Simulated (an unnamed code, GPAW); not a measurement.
## How KHgClF2 (model structure) absorbs and reflects light

Wanted: where KHgClF2 (model structure) starts to absorb, how strongly, and its refractive index. The structure is a model built here, which may or may not match a known phase. It was built so: 1 of the 3 F atoms of the cell replaced by Cl in the Cmmm structure of KHgF3. The cell is first relaxed with the unnamed code.

Main program and level: GPAW 26.7.0; DFT, PBE, plane-wave PAW (GPAW data sets), scalar-relativistic, RPA, optical limit.

### Step 1. Set-up

The structure is monoclinic, space group P2/m (No. 10). Conventional cell: a = 4.766 Å, b = 4.758 Å, c = 4.766 Å, α = 90.00°, β = 90.73°, γ = 90.00°. Hg has 4 F at 2.38 Å and 2 Cl at 2.38 Å nearest. K has 8 F at 3.35 to 3.39 Å and 4 Cl at 3.37 Å nearest. Cl has 2 Hg at 2.38 Å and 4 K at 3.37 Å nearest. F has 2 Hg at 2.38 Å and 4 K at 3.37 Å nearest. Nearest to F lie 2 Hg at 2.38 Å and 4 K at 3.35 to 3.39 Å. 1 of the 3 F atoms of the cell replaced by Cl in the Cmmm structure of KHgF3. Farther neighbours and most contacts between anions are not listed.

### Step 2. Relaxation

The structure was built or cut out here, so it is relaxed before any spectrum is computed.

This step: DFT, PBE, plane-wave PAW, default files, scalar-relativistic, relaxation (unnamed code).

input.yaml

```yaml
crystal:
  lattice:
    - [3.34812253, -3.39132411, 0.0]
    - [3.34812253, 3.39132411, 0.0]
    - [0.0, 0.0, 4.75757411]
  atoms:
    - { symbol: Hg, position: [0.5, 0.5, 0.0] }
    - { symbol: K, position: [0.0, 0.0, 0.5] }
    - { symbol: Cl, position: [0.0, 0.5, 0.0] }
    - { symbol: F, position: [0.5, 0.0, 0.0] }
    - { symbol: F, position: [0.5, 0.5, 0.5] }
kpoints:
  mp_grid: { grid: [5, 5, 5] }
scf:
  occupations: { method: fermi_dirac, width: 0.05 }
hamiltonian:
  xc: pbe
output:
  forces: true
  stress: true
relax:
  f_tol: 0.02
  max_steps: 50
  cell: {}
```

Launch:

```
$ dft run input.yaml --threads 1 --pin off --max-ram 4096MiB --backend cpu --events-out ev --progress --plain --runs-dir out
```

Numbers of over 12 decimals in the logs are rounded to 6 here.

Log:

```text
Engine: dft, x86_64-unknown-linux-gnu
Pseudopotentials: kind: paw
Pseudopotential: Hg, paw, valence charge 20, recommended cutoff 420 eV (normal), Hg.paw
Pseudopotential: K, paw, valence charge 9, recommended cutoff 420 eV (normal), K.paw
Pseudopotential: Cl, paw, valence charge 7, recommended cutoff 420 eV (normal), Cl.paw
Pseudopotential: F, paw, valence charge 7, recommended cutoff 420 eV (normal), F.paw
Functional definition: PBE
  parameter kappa = 0.804
  parameter beta = 0.066725
  exchange = pbe_x(kappa = kappa, mu = beta*pi^2/3)
  correlation = pbe_c(beta = beta)
Crystal: 5 atoms, lattice volume = 108.040 Å³
Basis set: ecut = 420 eV, 2103 PW (Γ), exchange–correlation on 64×64×64 points (8 copies of the dense FFT grid, shifted against one another)
Bands: 30, of which v1, the nominal top of the filled ones, is band 25 counted from 1 (24 counted from 0)
Symmetry: 4 space group operations
Space group: P2/m (ITA 10), of the structure as read, at distance tolerance 4.8e-5 Å
k-points: 39 of 125
Non-local potential: Hg, projectors of the file, l = 0: 3, l = 1: 2, l = 2: 2, l = 3: 1
Non-local potential: K, projectors of the file, l = 0: 3, l = 1: 2, l = 2: 2
Non-local potential: Cl, projectors of the file, l = 0: 2, l = 1: 2, l = 2: 2
Non-local potential: F, projectors of the file, l = 0: 2, l = 1: 2, l = 2: 1
PAW form: soft (Blöchl's): semilocal exchange-correlation on the pseudo side does not see the compensation charge
PAW one-centre angular grid: Hg, 590 points (default); XC on 64 Gauss nodes
PAW one-centre angular grid: K, 110 points (default); XC on 64 Gauss nodes
PAW one-centre angular grid: Cl, 110 points (default); XC on 64 Gauss nodes
PAW one-centre angular grid: F, 110 points (default); XC on 64 Gauss nodes
Initial density: superposition of atomic densities (neutral atoms: chi_scale 0, normalization atom), corrected by the library's trained network
Initial wavefunctions: pseudopotential atomic-orbital guess
Functional: x = pbe(κ = 0.804, μ = 0.219515), c = pbe(β = 0.066725)
SCF iter   1: F=—  HF=-18049.861737 eV  |F-HF|=—  |Δ(HF+E_count)|=         —  Δρ=1.74e-3  dr2=4.25e-3  ethr=1.77e-3  ⟨swp⟩=6.5  Hψ=5212  notcnv=0
preconditioner: auto → Resta (q_TF=auto, 2.400 Å⁻¹)  ε∞=3.8  [insulator: Δε(μ)=0.307 eV  Ē_g=13.590 eV  σ=0.050 eV  W_gap=0.86  n_scr=26 (ndim 8)  ℏωp=22.6 eV  f_vac=0.177  D(μ)=0.07/eV (n_scr^D=0)  ε∞_Penn≈3.8]
SCF iter   2: F=—  HF=-18049.862388 eV  |F-HF|=—  |Δ(HF+E_count)|=   6.51e-4  Δρ=1.03e-3  dr2=1.28e-3  ethr=8.50e-6  ⟨swp⟩=2.2  Hψ=2242  notcnv=0  defer=2
SCF iter   3: F=—  HF=-18049.862167 eV  |F-HF|=—  |Δ(HF+E_count)|=   2.21e-4  Δρ=5.22e-4  dr2=4.19e-4  ethr=2.56e-6  ⟨swp⟩=2.2  Hψ=1666  notcnv=0  defer=2
SCF iter   4: F=—  HF=-18049.862074 eV  |F-HF|=—  |Δ(HF+E_count)|=   9.31e-5  Δρ=1.21e-4  dr2=3.75e-5  ethr=8.38e-7  ⟨swp⟩=2.1  Hψ=1613  notcnv=0  defer=4
SCF iter   5: F=—  HF=-18049.862478 eV  |F-HF|=—  |Δ(HF+E_count)|=   4.04e-4  Δρ=4.24e-5  dr2=3.80e-6  ethr=7.50e-8  ⟨swp⟩=2.2  Hψ=1858  notcnv=0  defer=3
SCF iter   6: F=—  HF=-18049.862478 eV  |F-HF|=—  |Δ(HF+E_count)|=   1.62e-7  Δρ=1.53e-5  dr2=1.98e-7  ethr=7.60e-9  ⟨swp⟩=2.0  Hψ=1702  notcnv=0  defer=3
SCF iter   7: F=—  HF=-18049.862478 eV  |F-HF|=—  |Δ(HF+E_count)|=   1.36e-7  Δρ=1.88e-5  dr2=2.54e-7  ethr=2.00e-10  ⟨swp⟩=4.9  Hψ=4144  notcnv=0
SCF iter   8: F=-18049.862478 eV  HF=-18049.862478 eV  |F-HF|=1.60e-8  |Δ(HF+E_count)|=   4.81e-8  Δρ=5.16e-6  dr2=1.99e-8  ethr=2.00e-10  ⟨swp⟩=3.0  Hψ=4372  notcnv=0
SCF 1 converged in 8 iterations: F = -18049.862478 eV  dr2 = 1.99e-8
  greatest PAW one-centre occupation: 1.000 electrons in one spin orbital (limit 2), on the Hg atom at site 0 (counted from 0), in its partial waves of l = 1
relax step   1: F+E_penalty+E_count = -18049.86247824 eV  Δ(F+E_penalty+E_count) = +0.000e0 eV  max|allowed force component| = 5.264e-28 eV/Å  Δτ_max = 0.0000 Å  P = +2.772 GPa  Ω = 108.040 Å³  (8 SCF iters, dr2 threshold 1.00e-7 eV, accepted)
Crystal: 5 atoms, lattice volume = 111.900 Å³
Basis set: ecut = 420 eV, 2181 PW (Γ), exchange–correlation on 64×64×64 points (8 copies of the dense FFT grid, shifted against one another)
Initial density: handed on by an earlier stage of this run
Initial wavefunctions: those handed on with the density
iter 1 solved again at ethr=1.79e-5 eV; its pass at ethr=3.10e-3 eV (dr2=8.95e-3 eV) is discarded
SCF iter   1: F=—  HF=-18050.022143 eV  |F-HF|=—  |Δ(HF+E_count)|=         —  Δρ=3.04e-3  dr2=8.56e-3  ethr=1.79e-5  ⟨swp⟩=2.1  Hψ=6572  notcnv=0
preconditioner: auto → Resta (q_TF=auto, 2.386 Å⁻¹)  ε∞=3.7  [insulator: Δε(μ)=0.375 eV  Ē_g=13.437 eV  σ=0.050 eV  W_gap=0.92  n_scr=26 (ndim 8)  ℏωp=22.2 eV  f_vac=0.190  D(μ)=0.04/eV (n_scr^D=0)  ε∞_Penn≈3.7]
SCF iter   2: F=—  HF=-18050.020218 eV  |F-HF|=—  |Δ(HF+E_count)|=   1.93e-3  Δρ=1.64e-3  dr2=2.47e-3  ethr=1.71e-5  ⟨swp⟩=2.7  Hψ=1833  notcnv=0
SCF iter   3: F=—  HF=-18050.019776 eV  |F-HF|=—  |Δ(HF+E_count)|=   4.42e-4  Δρ=1.01e-3  dr2=8.63e-4  ethr=4.94e-6  ⟨swp⟩=2.4  Hψ=1866  notcnv=0
SCF iter   4: F=—  HF=-18050.019604 eV  |F-HF|=—  |Δ(HF+E_count)|=   1.73e-4  Δρ=2.37e-4  dr2=7.99e-5  ethr=1.73e-6  ⟨swp⟩=2.0  Hψ=1948  notcnv=0
SCF iter   5: F=—  HF=-18050.020277 eV  |F-HF|=—  |Δ(HF+E_count)|=   6.73e-4  Δρ=7.33e-5  dr2=7.71e-6  ethr=1.60e-7  ⟨swp⟩=2.0  Hψ=1657  notcnv=0
SCF iter   6: F=—  HF=-18050.020280 eV  |F-HF|=—  |Δ(HF+E_count)|=   2.66e-6  Δρ=2.31e-5  dr2=6.25e-7  ethr=1.54e-8  ⟨swp⟩=2.1  Hψ=1822  notcnv=0
SCF iter   7: F=-18050.020280 eV  HF=-18050.020280 eV  |F-HF|=5.35e-8  |Δ(HF+E_count)|=   3.33e-7  Δρ=1.74e-5  dr2=2.66e-7  ethr=1.00e-9  ⟨swp⟩=4.1  Hψ=3804  notcnv=0
SCF 2 converged in 7 iterations: F = -18050.020280 eV  dr2 = 2.66e-7
  greatest PAW one-centre occupation: 1.000 electrons in one spin orbital (limit 2), on the Hg atom at site 0 (counted from 0), in its partial waves of l = 0
relax step   2: F+E_penalty+E_count = -18050.02027980 eV  Δ(F+E_penalty+E_count) = -1.578e-1 eV  max|allowed force component| = 7.573e-29 eV/Å  Δτ_max = 0.0000 Å  P = +0.434 GPa  Ω = 111.900 Å³  energy of the carried Pulay correction = -6.165e-3 eV  (7 SCF iters, dr2 threshold 5.00e-7 eV, accepted)
Crystal: 5 atoms, lattice volume = 111.695 Å³
Basis set: ecut = 420 eV, 2177 PW (Γ), exchange–correlation on 64×64×64 points (8 copies of the dense FFT grid, shifted against one another)
iter 1 solved again at ethr=4.40e-5 eV; its pass at ethr=3.10e-3 eV (dr2=2.20e-2 eV) is discarded
SCF iter   1: F=—  HF=-18050.094211 eV  |F-HF|=—  |Δ(HF+E_count)|=         —  Δρ=3.95e-3  dr2=2.22e-2  ethr=4.40e-5  ⟨swp⟩=2.5  Hψ=6520  notcnv=0
preconditioner: auto → Resta (q_TF=auto, 2.386 Å⁻¹)  ε∞=3.7  [insulator: Δε(μ)=0.498 eV  Ē_g=13.402 eV  σ=0.050 eV  W_gap=0.97  n_scr=26 (ndim 8)  ℏωp=22.2 eV  f_vac=0.193  D(μ)=0.02/eV (n_scr^D=0)  ε∞_Penn≈3.7]
SCF iter   2: F=—  HF=-18050.088952 eV  |F-HF|=—  |Δ(HF+E_count)|=   5.26e-3  Δρ=2.21e-3  dr2=4.84e-3  ethr=4.40e-5  ⟨swp⟩=2.0  Hψ=1573  notcnv=0
SCF iter   3: F=—  HF=-18050.087805 eV  |F-HF|=—  |Δ(HF+E_count)|=   1.15e-3  Δρ=9.13e-4  dr2=1.83e-3  ethr=9.68e-6  ⟨swp⟩=2.0  Hψ=1790  notcnv=0
SCF iter   4: F=—  HF=-18050.087296 eV  |F-HF|=—  |Δ(HF+E_count)|=   5.09e-4  Δρ=3.17e-4  dr2=1.67e-4  ethr=3.65e-6  ⟨swp⟩=2.3  Hψ=1665  notcnv=0
SCF iter   5: F=—  HF=-18050.087968 eV  |F-HF|=—  |Δ(HF+E_count)|=   6.72e-4  Δρ=8.60e-5  dr2=1.24e-5  ethr=3.34e-7  ⟨swp⟩=2.2  Hψ=1845  notcnv=0
SCF iter   6: F=—  HF=-18050.087973 eV  |F-HF|=—  |Δ(HF+E_count)|=   5.04e-6  Δρ=7.22e-5  dr2=4.20e-6  ethr=2.49e-8  ⟨swp⟩=2.0  Hψ=1892  notcnv=0
SCF iter   7: F=—  HF=-18050.087973 eV  |F-HF|=—  |Δ(HF+E_count)|=   4.54e-8  Δρ=3.90e-5  dr2=1.24e-6  ethr=8.40e-9  ⟨swp⟩=2.0  Hψ=1946  notcnv=0
SCF iter   8: F=-18050.087973 eV  HF=-18050.087973 eV  |F-HF|=3.08e-8  |Δ(HF+E_count)|=   2.70e-7  Δρ=1.20e-5  dr2=1.34e-7  ethr=1.00e-9  ⟨swp⟩=4.0  Hψ=3600  notcnv=0
SCF 3 converged in 8 iterations: F = -18050.087973 eV  dr2 = 1.34e-7
relax step   3: F+E_penalty+E_count = -18050.08797319 eV  Δ(F+E_penalty+E_count) = -6.769e-2 eV  max|allowed force component| = 2.739e-28 eV/Å  Δτ_max = 0.0000 Å  P = +0.184 GPa  Ω = 111.695 Å³  energy of the carried Pulay correction = -6.430e-3 eV  (8 SCF iters, dr2 threshold 5.00e-7 eV, accepted)
[... from here on, the SCF cycles and remarks between the steps are left out ...]
relax step   4: F+E_penalty+E_count = -18050.09517646 eV  Δ(F+E_penalty+E_count) = -7.203e-3 eV  max|allowed force component| = 8.741e-29 eV/Å  Δτ_max = 0.0000 Å  P = +0.105 GPa  Ω = 111.714 Å³  energy of the carried Pulay correction = -6.700e-3 eV  (6 SCF iters, dr2 threshold 5.00e-7 eV, accepted)
relax step   5: F+E_penalty+E_count = -18050.09484629 eV  Δ(F+E_penalty+E_count) = +3.302e-4 eV  max|allowed force component| = 1.037e-29 eV/Å  Δτ_max = 0.0000 Å  P = -0.032 GPa  Ω = 112.015 Å³  energy of the carried Pulay correction = -7.163e-3 eV  (5 SCF iters, dr2 threshold 9.39e-8 eV, accepted)
relax step   6: F+E_penalty+E_count = -18050.12567091 eV  Δ(F+E_penalty+E_count) = -3.082e-2 eV  max|allowed force component| = 7.928e-30 eV/Å  Δτ_max = 0.0000 Å  P = +0.371 GPa  Ω = 112.015 Å³  stress off target by 1.01e0 GPa  SCF on the basis re-selected at this cell (its energy is not comparable with the rows above)  (9 SCF iters)
relax step   7: F+E_penalty+E_count = -18050.12998518 eV  Δ(F+E_penalty+E_count) = -4.314e-3 eV  max|allowed force component| = 5.049e-30 eV/Å  Δτ_max = 0.0000 Å  P = +0.123 GPa  Ω = 112.796 Å³  energy of the carried Pulay correction = -1.354e-3 eV  (6 SCF iters, dr2 threshold 5.00e-7 eV, accepted)
relax step   8: F+E_penalty+E_count = -18050.12981609 eV  Δ(F+E_penalty+E_count) = +1.691e-4 eV  max|allowed force component| = 3.023e-28 eV/Å  Δτ_max = 0.0000 Å  P = -0.004 GPa  Ω = 113.202 Å³  energy of the carried Pulay correction = -2.058e-3 eV  (5 SCF iters, dr2 threshold 2.19e-7 eV, accepted)
relax step   9: F+E_penalty+E_count = -18050.13233847 eV  Δ(F+E_penalty+E_count) = -2.522e-3 eV  max|allowed force component| = 3.458e-28 eV/Å  Δτ_max = 0.0000 Å  P = +0.013 GPa  Ω = 113.202 Å³  stress off target by 8.95e-2 GPa  SCF on the basis re-selected at this cell (its energy is not comparable with the rows above)  (8 SCF iters)
relax step  10: F+E_penalty+E_count = -18050.13229130 eV  Δ(F+E_penalty+E_count) = +4.717e-5 eV  max|allowed force component| = 7.542e-29 eV/Å  Δτ_max = 0.0000 Å  P = +0.002 GPa  Ω = 113.268 Å³  energy of the carried Pulay correction = -1.261e-4 eV  (6 SCF iters, dr2 threshold 2.00e-8 eV, accepted)
iter 1 solved again at ethr=2.05e-7 eV; its pass at ethr=3.10e-3 eV (dr2=1.03e-4 eV) is discarded
SCF iter   1: F=—  HF=-18050.131910 eV  |F-HF|=—  |Δ(HF+E_count)|=         —  Δρ=6.93e-5  dr2=1.70e-7  ethr=2.05e-7  ⟨swp⟩=3.0  Hψ=7926  notcnv=0
preconditioner: auto → Resta (q_TF=auto, 2.381 Å⁻¹)  ε∞=3.7  [insulator: Δε(μ)=0.583 eV  Ē_g=13.375 eV  σ=0.050 eV  W_gap=0.98  n_scr=28 (ndim 8)  ℏωp=22.1 eV  f_vac=0.196  D(μ)=0.01/eV (n_scr^D=0)  ε∞_Penn≈3.7]
SCF iter   2: F=—  HF=-18050.132303 eV  |F-HF|=—  |Δ(HF+E_count)|=   3.93e-4  Δρ=3.48e-5  dr2=4.62e-8  ethr=3.41e-10  ⟨swp⟩=3.0  Hψ=2604  notcnv=0
SCF iter   3: F=—  HF=-18050.132356 eV  |F-HF|=—  |Δ(HF+E_count)|=   5.28e-5  Δρ=1.49e-5  dr2=8.35e-9  ethr=9.24e-11  ⟨swp⟩=2.0  Hψ=1869  notcnv=0
SCF iter   4: F=—  HF=-18050.132368 eV  |F-HF|=—  |Δ(HF+E_count)|=   1.17e-5  Δρ=1.86e-6  dr2=2.20e-9  ethr=1.67e-11  ⟨swp⟩=2.0  Hψ=1990  notcnv=0
SCF iter   5: F=—  HF=-18050.132368 eV  |F-HF|=—  |Δ(HF+E_count)|=   2.67e-8  Δρ=3.10e-7  dr2=1.25e-10  ethr=4.40e-12  ⟨swp⟩=2.1  Hψ=1945  notcnv=0
SCF iter   6: F=-18050.132368 eV  HF=-18050.132368 eV  |F-HF|=1.16e-10  |Δ(HF+E_count)|=  2.04e-10  Δρ=1.16e-7  dr2=2.98e-11  ethr=1.00e-12  ⟨swp⟩=4.0  Hψ=3858  notcnv=0
SCF 11 converged in 6 iterations: F = -18050.132368 eV  dr2 = 2.98e-11
relax step  11: F+E_penalty+E_count = -18050.13236793 eV  Δ(F+E_penalty+E_count) = -7.663e-5 eV  max|allowed force component| = 7.668e-29 eV/Å  Δτ_max = 0.0000 Å  P = +0.003 GPa  Ω = 113.268 Å³  stress off target by 1.36e-2 GPa  SCF on the basis re-selected at this cell (its energy is not comparable with the rows above)  (6 SCF iters)
basis re-selected at this cell: Δ(F+E_penalty+E_count) = -7.663e-5 eV, ΔP = +0.001 GPa vs the last step (what re-selecting the basis moved, of the pressure what is left beyond the Pulay correction that the steps carried, after the strain that the cell walked since its last selection, with what the two solves' SCF thresholds leave and, on support functions, any second-order correction that the steps lacked; it is no m [...]
SCF converged after 6 iterations
Free energy (F): -18050.132368 eV
Harris-Foulkes:  -18050.132368 eV  (|F-HF|=1.16e-10)
Internal energy: -18050.132171 eV  (E = F + TS)
E sigma→0 (E₀):  -18050.132269 eV
Entropy (-TS):   -0.000197 eV (-0.039 meV/atom)
Fermi energy:    3.731143 eV
--- Per-component energies (eV) ---
  E_band       = -742.568801
  E_kinetic    = 1427.058519
  E_local      = -6068.625467  (includes V_loc(G=0)·N_el)
  E_nonlocal   = 264.263030
  E_hartree    = 2491.278523
  E_xc         = -620.105512
  E_vxc        = -750.715578  (∫ρ·V_xc dr)
  E_paw        = -11786.184818  (= ΣΔE_a)
  E_vpaw       = -597.111649  (= ΣTr[D̂ρ^β])
  E_aug_tail   = 0.005210  (compensation charges beyond the density's cutoff)
  E_ewald      = -3757.821656
  E_smearing   = -0.000197  (= −TS)
  E_closure    = 0.000000  (closes the sum)
  Σ components = -18050.132368   (vs F -18050.132368, Δ=0.00e0)
--- Forces (eV/Å), atoms counted from 1 ---
  atom   1  Hg     0.00000000     0.00000000     0.00000000
  atom   2  K     -0.00000000    -0.00000000     0.00000000
  atom   3  Cl     0.00000000    -0.00000000     0.00000000
  atom   4  F      0.00000000     0.00000000     0.00000000
  atom   5  F      0.00000000     0.00000000     0.00000000
  max |Σ_I F_I| component: 1.21e-28 eV/Å
--- Stress (GPa, compression-positive) ---
        0.006778      -0.008120       0.000000
       -0.008120       0.003994      -0.000000
        0.000000      -0.000000      -0.002752
  P = ⅓ Tr σ = 0.0027 GPa (0.027 kbar)
--- Relaxed structure (8 steps of the walk, 8 accepted, 3 SCFs on fresh bases) ---
  F+E_penalty+E_count = -18050.13236793 eV   max|allowed force component| = 7.668e-29 eV/Å   (the final SCF, on the basis selected at the relaxed cell)
  cell:  # Å, volume = 113.2684 Å³
    - [3.761780, -3.759170, 0]
    - [3.261444, 3.265208, 0]
    - [0, 0, 4.615042]
  atoms:
    - { symbol: Hg, position: [0.5, 0.500000, 0] }
    - { symbol: K, position: [0, 0, 0.500000] }
    - { symbol: Cl, position: [0, 0.5, 0] }
    - { symbol: F, position: [0.5, -5.551115123125783e-17, 0] }
    - { symbol: F, position: [0.5, 0.500000, 0.500000] }
```

Wall time 75 s (1 thread of Intel Xeon Platinum 8488C (Sapphire Rapids), shared host); peak memory 0.49 GiB.

Relaxation path:

| step | energy less that of the first step (eV) | largest force component (eV/Å) | pressure (GPa) | volume (Å³) |
| --- | --- | --- | --- | --- |
| 1 | 0.0000 | 0.0000 | 2.77 | 108.04 |
| 2 | -0.1578 | 0.0000 | 0.43 | 111.90 |
| 3 | -0.2255 | 0.0000 | 0.18 | 111.70 |
| 4 | -0.2327 | 0.0000 | 0.11 | 111.71 |
| 5 | -0.2324 | 0.0000 | -0.03 | 112.01 |
| 6* | -0.2632 | 0.0000 | 0.37 | 112.01 |
| 7 | -0.2675 | 0.0000 | 0.12 | 112.80 |
| 8 | -0.2673 | 0.0000 | 0.00 | 113.20 |
| 9* | -0.2699 | 0.0000 | 0.01 | 113.20 |
| 10 | -0.2698 | 0.0000 | 0.00 | 113.27 |
| 11* | -0.2699 | 0.0000 | 0.00 | 113.27 |

Relaxation steps marked * repeat the geometry before them on a plane-wave basis chosen anew for their cell, so energy and pressure can jump there.

The run keeps the 4 symmetry operations that it works with, so distortions that break them were not tested.

| cell as run | before | after | change |
| --- | --- | --- | --- |
| a (Å) | 4.766 | 5.318 | +11.6 % |
| b (Å) | 4.766 | 4.615 | -3.2 % |
| c (Å) | 4.758 | 4.615 | -3.0 % |
| γ (°) | 90.73 | 90.01 | -0.8 % |
| volume (Å³/atom) | 21.61 | 22.65 | +4.8 % |

The relaxed structure:

```xyz
5
Lattice="3.7618 -3.7592 0.0000 3.2614 3.2652 0.0000 0.0000 0.0000 4.6150" Properties=species:S:1:pos:R:3 pbc="T T T"
Hg    3.5116   -0.2470    0.0000
K     0.0000    0.0000    2.3075
Cl    1.6307    1.6326    0.0000
F     1.8809   -1.8796    0.0000
F     3.5116   -0.2470    2.3075
```

The relaxation ends with a pressure of 0.00 GPa.

(Continued in part 2 of 3.)

[Machine, clock and banner lines and Python warnings are left out of the logs.]

[Logs are printed without paths, hosts, clocks, repeated set-up lines and the standing remarks that a program may print on its own settings, such as how far it seeks lower states.]

[Hosts, paths, dates, database ids (printed as entryN), source tags and the programs' standing remarks are cut or masked in the printed files.]
